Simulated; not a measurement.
# Band gap of SnC (honeycomb multilayer) from density functionals to GW

What gap does each level of theory give for SnC (honeycomb multilayer), and in what time?

Calculated with an electronic-structure code; density functionals, hybrids and G0W0, plane waves, PAW.

### 1. The starting structure

The cell holds 6 atoms: 3 Sn and 3 C. Cell: a = 3.658 Å, b = 3.658 Å, c = 33.500 Å, α = 90.0°, β = 90.0°, γ = 120.0°. Regions: layer 1 (SnC-hc), 2 atoms (1 Sn and 1 C); layer 2 (SnC-hc), 2 atoms (1 Sn and 1 C); layer 3 (SnC-hc), 2 atoms (1 Sn and 1 C). Vacuum lies along c.

The structure was relaxed with PBEsol-D3(BJ). The runs that relaxed it are not among those shown. The Coulomb interaction is cut off across the vacuum.

The logs state that the PAW files were generated under PBE.

### 2. PBEsol on the 6×6×1 mesh

Levels along a band path and on the mesh show where this functional puts the band edges.

This step: DFT, PBEsol, plane waves, PAW; PAW set soft_1.

The input, input.yaml:

```yaml
crystal:
  lattice:
    - [3.6582831931, 0.0, 0.0]
    - [-1.8291415966, 3.1681661795, 0.0]
    - [0.0, 0.0, 33.5]
  atoms:
    - { symbol: Sn, position: [0.3333333333, 0.6666666667, 0.4233682527] }
    - { symbol: C, position: [0.6666666667, 0.3333333333, 0.4245839121] }
    - { symbol: Sn, position: [0.6666666667, 0.3333333333, 0.5] }
    - { symbol: C, position: [0.3333333333, 0.6666666667, 0.5] }
    - { symbol: Sn, position: [0.3333333333, 0.6666666667, 0.5766317473] }
    - { symbol: C, position: [0.6666666667, 0.3333333333, 0.5754160879] }
  periodic: [true, true, false]
kpoints:
  mp_grid: { grid: [6, 6, 1] }
  band_path:
    path:
      - [0, 0, 0]
      - [0.5, 0, 0]
      - [0.3333333333333, 0.3333333333333, 0]
      - [0, 0, 0]
    npoints: 10
hamiltonian:
  xc: pbesol
  pseudopotentials: { kind: paw, paw: { folder: soft_1 }, xc_functional: pbe }
scf:
  occupations: { method: fermi_dirac, width: 0.02 }
  n_extra_bands: 6
output:
  eigenvalues: true
  write_density: true
  write_potential: true
  elf: true
  volumetric_format: npy
```

Started as:

```sh
$ dft run input.yaml --threads 4 --pin off --max-ram 17510MiB --backend cpu --events-out ev --progress --plain --runs-dir out
```

Numbers of over 12 decimals in the logs are rounded to 6 here.

Output:

```text
scf.n_extra_bands = 6 over 27 filled bands (N_el = 54.0): the run solves 33 bands
Engine: dft, aarch64-unknown-linux-gnu
Pseudopotentials: kind: paw
Pseudopotential: Sn, paw, valence charge 14, recommended cutoff 420 eV (normal), soft_1/Sn.paw
Pseudopotential: C, paw, valence charge 4, recommended cutoff 420 eV (normal), soft_1/C.paw
Functional definition: PBEsol
  exchange = pbesol_x
  correlation = pbesol_c
Crystal: 6 atoms, lattice volume = 388.267 Å³
Basis set: ecut = 420 eV, 7479 PW (Γ)
Bands: 33, of which v1, the nominal top of the filled ones, is band 27 counted from 1 (26 counted from 0)
Symmetry: 12 space group operations
Space group: P-6m2 (ITA 187), of the structure as read, at distance tolerance 7.3e-5 Å
k-points: 7 of 36 (time reversal used)
Non-local potential: Sn, projectors of the file, l = 0: 2, l = 1: 2, l = 2: 2, l = 3: 1
Non-local potential: C, projectors of the file, l = 0: 2, l = 1: 2, l = 2: 1
PAW form: soft (Blöchl's): semilocal exchange-correlation on the pseudo side does not see the compensation charge
PAW frozen core: Sn, regenerated for the run's functional, and the local potential with it (the file was generated under x = pbe(κ = 0.804, μ = 0.219515), c = pbe(β = 0.066725))
PAW frozen core: C, regenerated for the run's functional, and the local potential with it (the file was generated under x = pbe(κ = 0.804, μ = 0.219515), c = pbe(β = 0.066725))
PAW one-centre angular grid: Sn, 590 points (default); XC on 64 Gauss nodes
PAW one-centre angular grid: C, 110 points (default); XC on 64 Gauss nodes
Initial density: superposition of atomic densities (neutral atoms: chi_scale 0, normalization atom)
Initial wavefunctions: pseudopotential atomic-orbital guess
Functional: x = pbesol(κ = 0.804, μ = 0.123457), c = pbesol(β = 0.046)
SCF iter   1: F=—  HF=-18588.551078 eV  |F-HF|=—  |Δ(HF+E_count)|=         —  Δρ=5.79e-2  dr2=2.26e1  ethr=3.10e-3  ⟨swp⟩=13.9  Hψ=1618  notcnv=0
preconditioner: auto → Resta (q_TF=auto, 1.964 Å⁻¹)  ε∞=1.6  [insulator: Δε(μ)=1.793 eV  Ē_g=17.389 eV  σ=0.020 eV  W_gap=1.00  n_scr=20 (ndim 8)  ℏωp=13.8 eV  f_vac=0.709  D(μ)=0.00/eV (n_scr^D=0)  ε∞_Penn≈1.6  vacuum switching on, ρ_ref=2.2e-2 e/Å³]
SCF iter   2: F=—  HF=-18583.187509 eV  |F-HF|=—  |Δ(HF+E_count)|=    5.36e0  Δρ=2.52e-2  dr2=3.88e0  ethr=3.10e-3  ⟨swp⟩=5.4  Hψ=726  notcnv=0  defer=10
preconditioner: auto → LDOS  [insulator: Δε(μ)=0.105 eV  Ē_g=17.806 eV  σ=0.020 eV  W_gap=0.81  n_scr=20 (ndim 8)  ℏωp=13.8 eV  f_vac=0.718  D(μ)=0.81/eV (n_scr^D=6)  ε∞_Penn≈1.6  β→1.0]
SCF iter   3: F=—  HF=-18582.471341 eV  |F-HF|=—  |Δ(HF+E_count)|=   7.16e-1  Δρ=5.81e-3  dr2=3.36e-1  ethr=3.10e-3  ⟨swp⟩=4.4  Hψ=612  notcnv=0  defer=10
SCF iter   4: F=—  HF=-18582.427729 eV  |F-HF|=—  |Δ(HF+E_count)|=   4.36e-2  Δρ=2.40e-3  dr2=8.48e-2  ethr=6.22e-4  ⟨swp⟩=4.9  Hψ=550  notcnv=0  defer=10
SCF iter   5: F=—  HF=-18582.410857 eV  |F-HF|=—  |Δ(HF+E_count)|=   1.69e-2  Δρ=1.02e-3  dr2=1.93e-2  ethr=1.57e-4  ⟨swp⟩=3.6  Hψ=486  notcnv=0  defer=10
SCF iter   6: F=—  HF=-18582.408481 eV  |F-HF|=—  |Δ(HF+E_count)|=   2.38e-3  Δρ=1.81e-4  dr2=4.19e-4  ethr=3.57e-5  ⟨swp⟩=4.1  Hψ=515  notcnv=0  defer=10
SCF iter   7: F=—  HF=-18582.408334 eV  |F-HF|=—  |Δ(HF+E_count)|=   1.48e-4  Δρ=6.63e-5  dr2=5.47e-5  ethr=7.75e-7  ⟨swp⟩=3.3  Hψ=537  notcnv=0  defer=10
SCF iter   8: F=—  HF=-18582.408317 eV  |F-HF|=—  |Δ(HF+E_count)|=   1.67e-5  Δρ=2.01e-5  dr2=1.41e-6  ethr=1.01e-7  ⟨swp⟩=3.4  Hψ=472  notcnv=0  defer=10
SCF iter   9: F=—  HF=-18582.408317 eV  |F-HF|=—  |Δ(HF+E_count)|=   3.74e-7  Δρ=8.53e-6  dr2=3.62e-7  ethr=2.62e-9  ⟨swp⟩=3.3  Hψ=606  notcnv=0  defer=10
SCF iter  10: F=-18582.408316 eV  HF=-18582.408317 eV  |F-HF|=2.68e-8  |Δ(HF+E_count)|=   1.17e-7  Δρ=2.11e-6  dr2=2.83e-8  ethr=1.85e-10  ⟨swp⟩=19.4  Hψ=1210  notcnv=0
SCF 1 converged in 10 iterations: F = -18582.408316 eV  dr2 = 2.83e-8
[...]
NSCF: frozen V_eff on 31 k-points
WARN: The output density's exchange-correlation potential varies sharply where the density is thin. Do not read a vacuum level from v_tot or v_xc, or from such a field of the output density. On a cell that repeats whose density bears no net charge and no dipole along the vacuum's axis use v_es (v_loc + v_h of the components); under efield.dipole_correction with no amplitude use v_es + v_field, which holds any externa [...]
SCF converged after 10 iterations
Free energy (F): -18582.408316 eV
Harris-Foulkes:  -18582.408317 eV  (|F-HF|=2.68e-8)
Internal energy: -18582.408316 eV  (E = F + TS)
E sigma→0 (E₀):  -18582.408316 eV
Entropy (-TS):   -0.000001 eV (-0.000 meV/atom)
Fermi energy:    -4.022380 eV
--- Per-component energies (eV) ---
  E_band       = -999.048647
  E_kinetic    = 761.913937
  E_local      = -137771.311122  (includes V_loc(G=0)·N_el)
  E_nonlocal   = 513.015522
  E_hartree    = 68455.169925
  E_xc         = -511.820520
  E_vxc        = -411.943756  (∫ρ·V_xc dr)
  E_paw        = -13180.906924  (= ΣΔE_a)
  E_vpaw       = -1001.084698  (= ΣTr[D̂ρ^β])
  E_aug_tail   = 0.000918  (compensation charges beyond the density's cutoff)
  E_ewald      = 63150.612128
  E_core_change = 0.917820  (= ΣΔE_core)
  E_smearing   = -0.000001  (= −TS)
  E_closure    = -0.000000  (closes the sum)
  Σ components = -18582.408316   (vs F -18582.408316, Δ=0.00e0)
--- Band table (eV; the first three rows and the last of 7) ---
  k-point 0: bands = [... 23 lower, -5.3699, -5.3699, -4.7946, -4.7946, -3.8050, -3.2477, -2.0746, -1.0193 (-1.0198°), ... 2 higher]
  k-point 1: bands = [... 23 lower, -6.2171, -5.9379, -5.2522, -4.3828, -2.5060, -2.0373, -1.8444, -0.6315 (-0.6317°), ... 2 higher]
  k-point 2: bands = [... 23 lower, -6.8192, -6.0427, -5.5694, -4.5977, -2.7200, -2.3211, -1.5431, -0.4779, ... 2 higher]
  k-point 6: bands = [... 23 lower, -8.1569, -6.1796, -6.0927, -4.2702, -1.9715, -0.8169, 0.7201, 0.7971, ... 2 higher]
  ° read free of the cell's end (the report's vacuum.weakly_bound_levels)
```

Wall time 9.4 s (4 threads of Arm Neoverse V1, shared host); peak memory 0.75 GiB; 36 s of CPU time.

Numbers from this step:

```
filled bands                    : 27
gap                             : 0.4262 eV
valence top at                  : k = (0.133, 0.133, 0.000)
conduction bottom at            : Γ
least direct gap                : 0.9895 eV
cell height                     : 33.5 Å
thickness between outer atoms   : 5.134 Å
ionisation potential (top face) : 4.231 eV
electron affinity (top face)    : 3.805 eV
```

Over mesh and path the gap is 0.426 eV, from k = (0.133, 0.133, 0.000) to k = Γ. The least direct gap found is 0.990 eV, at k = Γ. The program's warnings for this run: xc potential rough in thin density.

### 3. PBEsol+SOC on the 6×6×1 mesh

This run has two-component orbitals with spin-orbit coupling.

This step: DFT, PBEsol with spin-orbit coupling, plane waves, PAW; PAW set soft_1.

Changes to input.yaml since step 2:

```diff
@@ -17,18 +17,17 @@
     path:
-      - [0, 0, 0]
-      - [0.5, 0, 0]
-      - [0.3333333333333, 0.3333333333333, 0]
-      - [0, 0, 0]
-    npoints: 10
+      - [0.0, 0.0, 0.0]
+      - [0.5, 0.0, 0.0]
+      - [0.3333333333, 0.3333333333, 0.0]
+      - [0.1333333333, 0.1333333333, 0.0]
+    npoints: 1
 hamiltonian:
   xc: pbesol
-  pseudopotentials: { kind: paw, paw: { folder: soft_1 }, xc_functional: pbe }
+  pseudopotentials: { kind: paw_fr, paw: { folder: soft_1 }, xc_functional: pbe }
 scf:
   occupations: { method: fermi_dirac, width: 0.02 }
-  n_extra_bands: 6
+  n_extra_bands: 12
+magnetization:
+  noncollinear: true
+  spin_orbit: true
 output:
   eigenvalues: true
-  write_density: true
-  write_potential: true
-  elf: true
-  volumetric_format: npy
```

Output:

```text
[...]
non-collinear run that drives no moment, with spin-orbit: no starting moment large enough to seed its density (crystal.atoms[].spin), no starting occupations that ask for one, no magnetisation constraint and no magnetic field, so the semilocal B_xc is pinned to zero
Crystal: 6 atoms, lattice volume = 388.267 Å³
Basis set: ecut = 420 eV, 7479 PW (Γ)
Bands: 66, of which v1, the nominal top of the filled ones, is band 54 counted from 1 (53 counted from 0)
Symmetry: 12 space group operations + 12 with time reversal
[...]
k-points: 7 of 36 (time reversal used)
Projection manifold: j_resolved (fully-relativistic pseudo-atomic orbitals)
[...]
SCF iter   1: F=—  HF=-18594.789924 eV  |F-HF|=—  |Δ(HF+E_count)|=         —  Δρ=5.80e-2  dr2=2.27e1  dr2_m=0.00e0 (ungated)  ethr=3.10e-3  |M|=0.00e0 ∫|m|=0.00e0 μB  |m|>n=0.0e0 m-floor=0.0e0 τ_xc=0.0e0  β_m=0.30  ⟨swp⟩=14.4  Hψ=3474  notcnv=0
[...]
site 3: m = (+0.0000, +0.0000, +0.0000) μB, |m| = 0.0000 μB  (R = 0.87 Å)
  site 4: m = (+0.0000, +0.0000, +0.0000) μB, |m| = 0.0000 μB  (R = 0.87 Å)
  site 5: m = (+0.0000, +0.0000, +0.0000) μB, |m| = 0.0000 μB  (R = 0.87 Å)
Free energy (F): -18588.683774 eV
[...]
Internal energy: -18588.683773 eV  (E = F + TS)
E sigma→0 (E₀):  -18588.683773 eV
Entropy (-TS):   -0.000000 eV (-0.000 meV/atom)
Fermi energy:    -4.021107 eV
[...]
--- Band table (eV; the first three rows and the last of 7) ---
  k-point 0: bands = [... 50 lower, -4.8461, -4.8461, -4.7640, -4.7640, -3.8010, -3.8010, -3.2469, -3.2469, ... 8 higher]
  k-point 1: bands = [... 50 lower, -5.2627, -5.2627, -4.3852, -4.3852, -2.5108, -2.5108, -2.0442, -2.0442, ... 8 higher]
  k-point 2: bands = [... 50 lower, -5.5690, -5.5690, -4.5992, -4.5992, -2.7289, -2.7289, -2.3161, -2.3161, ... 8 higher]
  k-point 6: bands = [... 50 lower, -6.1025, -6.0876, -4.2769, -4.2675, -1.9916, -1.9800, -0.8277, -0.8197, ... 8 higher]
  ° read free of the cell's end (the report's vacuum.weakly_bound_levels)
[key lines of the parts left out:]
SCF converged after 11 iterations
Magnetization: |M| = 0.0000 μB,  M = (+0.0000, +0.0000, +0.0000) μB
```

Run time: 32 s. Hardware: 4 threads; peak memory 2 GiB.

Numbers from this step:

| Quantity | Value |
| --- | --- |
| gap | 0.4216 eV |
| valence top at | k = (0.133, 0.133, 0.000) |
| conduction bottom at | Γ |
| least direct gap | 0.9631 eV |
| cell height | 33.5 Å |
| thickness between outer atoms | 5.134 Å |
| ionisation potential (top face) | 4.222 eV |
| electron affinity (top face) | 3.801 eV |

Over mesh and listed points the gap is 0.422 eV, from k = (0.133, 0.133, 0.000) to k = Γ. The least direct gap found is 0.963 eV, at k = Γ. PBEsol+SOC against PBEsol: 0.422 − 0.426 = −0.004 eV, with the same mesh, set of files (read in its fully relativistic form for the spin-orbit run) and cutoff, and both edges at the same k points. The spin-orbit run sees mesh and listed points alone, so its gap is an upper bound: the coupling can move an edge off these points, the more so as this crystal has no centre of inversion, and the change over the zone, its sign included where it is small, is not known.

### 4. HSE06 on the 6×6×1 mesh

HSE06 mixes in a quarter of exact exchange at short range.

This step: DFT, HSE06, plane waves, PAW; PAW set soft_1.

Changes to input.yaml since step 3:

```diff
@@ -23,11 +23,12 @@
 hamiltonian:
-  xc: pbesol
-  pseudopotentials: { kind: paw_fr, paw: { folder: soft_1 }, xc_functional: pbe }
+  xc: hse06
+  pseudopotentials: { kind: paw, paw: { folder: soft_1 } }
 scf:
-  occupations: { method: fermi_dirac, width: 0.02 }
-  n_extra_bands: 12
-magnetization:
-  noncollinear: true
-  spin_orbit: true
+  occupations: { method: fixed }
+  n_extra_bands: 6
 output:
   eigenvalues: true
+  write_density: true
+  write_potential: true
+  elf: true
+  volumetric_format: npy
```

Output:

```text
[...]
davidson cushion auto → on  (no smearing: the cushion is to keep the highest requested band from converging to the state above it; pin scf.eigensolver.cushion to override)
Crystal: 6 atoms, lattice volume = 388.267 Å³
Basis set: ecut = 420 eV, 7479 PW (Γ)
Bands: 33, of which v1, the nominal top of the filled ones, is band 27 counted from 1 (26 counted from 0)
Symmetry: 12 space group operations
[...]
k-points: 7 of 36 (time reversal used)
[...]
k-point 0: bands = [... 23 lower, -5.7091, -5.6724, -5.0645, -5.0645, -3.1667, -2.6775, -1.4802, -0.7522, ... 2 higher]
  k-point 1: bands = [... 23 lower, -6.5955, -6.3172, -5.5577, -4.6300, -1.8281, -1.4818, -1.3065, -0.1749, ... 2 higher]
  k-point 2: bands = [... 23 lower, -7.2725, -6.4170, -5.9152, -4.8867, -2.0990, -1.7514, -0.9395, 0.0688, ... 2 higher]
  k-point 6: bands = [... 23 lower, -8.7062, -6.6116, -6.4704, -4.5440, -1.4269, -0.1753, 1.3205, 1.7930, ... 2 higher]
  the weakly bound empty levels are not read free of the cell's end (exact_exchange)
[key lines of the parts left out:]
Free energy (F): -18830.708075 eV
Fermi energy:    -4.543964 eV
```

Wall time 2.1 min (4 threads); peak memory 5.4 GiB.

Numbers from this step:

| Quantity | Value |
| --- | --- |
| gap | 1.324 eV |
| valence top at | k = (0.133, 0.133, 0.000) |
| conduction bottom at | Γ |
| least direct gap | 1.898 eV |
| ionisation potential (top face) | 4.491 eV |
| electron affinity (top face) | 3.167 eV |
| exact-exchange fraction | 0.25 |

Over mesh and listed points the gap is 1.324 eV, from k = (0.133, 0.133, 0.000) to k = Γ. The least direct gap found is 1.898 eV, at k = Γ. On the 6×6×1 mesh alone the same run gives 1.377 eV, so that mesh misses an edge of HSE06: 1.377 − 1.324 = +0.053 eV. HSE06 against PBEsol: 1.324 − 0.426 = +0.898 eV, with the same mesh, files and cutoff, and both edges at the same k points. The program's warnings for this run: metallic iterate; xc potential rough in thin density.

### 5. G0W0@PBEsol, 6×6×1 mesh, 462 empty bands, screening to 65 eV, PAW set soft_1 files

G0W0 replaces the xc potential by a self-energy built once from the orbitals of the start. Levels are corrected in the window of bands that the input names, at points of the mesh.

This step: G0W0 on PBEsol, plane waves, PAW; PAW set soft_1.

The input, input.yaml:

```yaml
crystal:
  lattice:
    - [3.6582831931, 0.0, 0.0]
    - [-1.8291415966, 3.1681661795, 0.0]
    - [0.0, 0.0, 33.5]
  atoms:
    - { symbol: Sn, position: [0.3333333333, 0.6666666667, 0.4233682527] }
    - { symbol: C, position: [0.6666666667, 0.3333333333, 0.4245839121] }
    - { symbol: Sn, position: [0.6666666667, 0.3333333333, 0.5] }
    - { symbol: C, position: [0.3333333333, 0.6666666667, 0.5] }
    - { symbol: Sn, position: [0.3333333333, 0.6666666667, 0.5766317473] }
    - { symbol: C, position: [0.6666666667, 0.3333333333, 0.5754160879] }
  periodic: [true, true, false]
kpoints:
  mp_grid: { grid: [6, 6, 1] }
hamiltonian:
  xc: pbesol
  pseudopotentials: { kind: paw, paw: { folder: soft_1 }, xc_functional: pbe }
scf:
  occupations: { method: fixed }
  convergence: { dr2_threshold: 1.0e-10 }
gw:
  n_empty_bands: 462
  ecut_chi: 65.0
  qp_bands: [v2, c2]
  qp_kpoints: band_edges
  screening: { model: contour_deformation }
```

Output:

```text
[...]
Crystal: 6 atoms, lattice volume = 388.267 Å³
Basis set: ecut = 420 eV, 7479 PW (Γ)
Bands: 33, of which v1, the nominal top of the filled ones, is band 27 counted from 1 (26 counted from 0)
Symmetry: 12 space group operations
[...]
k-points: 7 of 36 (time reversal used)
[...]
1    29     -2.0374    -9.4677    -3.4457   -13.5261  0.7387    -1.4074    -1.4246  root
[...]
6    26     -6.0928   -16.3299     2.1277   -14.0044  0.7031    -6.2925    -6.2906  root
     6    27     -4.2702   -16.5074     1.6604   -14.7305  0.7193    -4.3872    -4.3868  root
     6    28     -1.9716    -7.8087    -3.5429   -11.8096  0.7461    -1.5039    -1.5136  root
     6    29     -0.8170    -8.4583    -4.0271   -13.0875  0.7056    -0.1925    -0.2149  root
[key lines of the parts left out:]
SCF converged after 13 iterations
Free energy (F): -18582.408316 eV
Fermi energy:    -4.270242 eV
```

Elapsed: 7.4 min, on 4 threads; peak memory 5.3 GiB.

This step gave:

```yaml
bands_summed: 489
plane_waves_in_the_screening_matrix: 507
g0w0_gap_over_the_corrected_points: 1.339 eV
k_of_the_valence_top: 0.1667, 0.1667, 0
k_of_the_conduction_bottom: 0, 0, 0
starting_gap_on_the_mesh: 0.4651 eV
z_at_the_valence_top: 0.7203
z_at_the_conduction_bottom: 0.7537
least_direct_g0w0_gap_over_the_corrected_points: 1.837 eV
```

Over all 7 irreducible mesh points the G0W0 gap is 1.339 eV, from k = (0.167, 0.167, 0.000) to k = Γ. The PBEsol gap of this run on the mesh is 0.465 eV. Other states bound it: the two that bound the G0W0 gap lie 0.482 eV apart in PBEsol, so state for state the correction is 1.339 − 0.482 = +0.857 eV, while gap against gap it is 1.339 − 0.465 = +0.874 eV.

(Part 1 of 2 ends here.)

[Paths, hosts, dates, memory and timing lines, banners, echoed tables and standing remarks are left out of the program output.]

[Logs are printed without paths, hosts, clocks, repeated set-up lines and the standing remarks that a program may print on its own settings, such as how far it seeks lower states.]

[Runs of the session that timed out or met a known fault of the program may be left out.]

[Cells called generated may have been cut or substituted from an entry of the Crystallography Open Database or the Materials Project.]

[Hosts, paths, dates, database ids (printed as entryN), source tags and the programs' standing remarks are cut or masked in the printed files.]
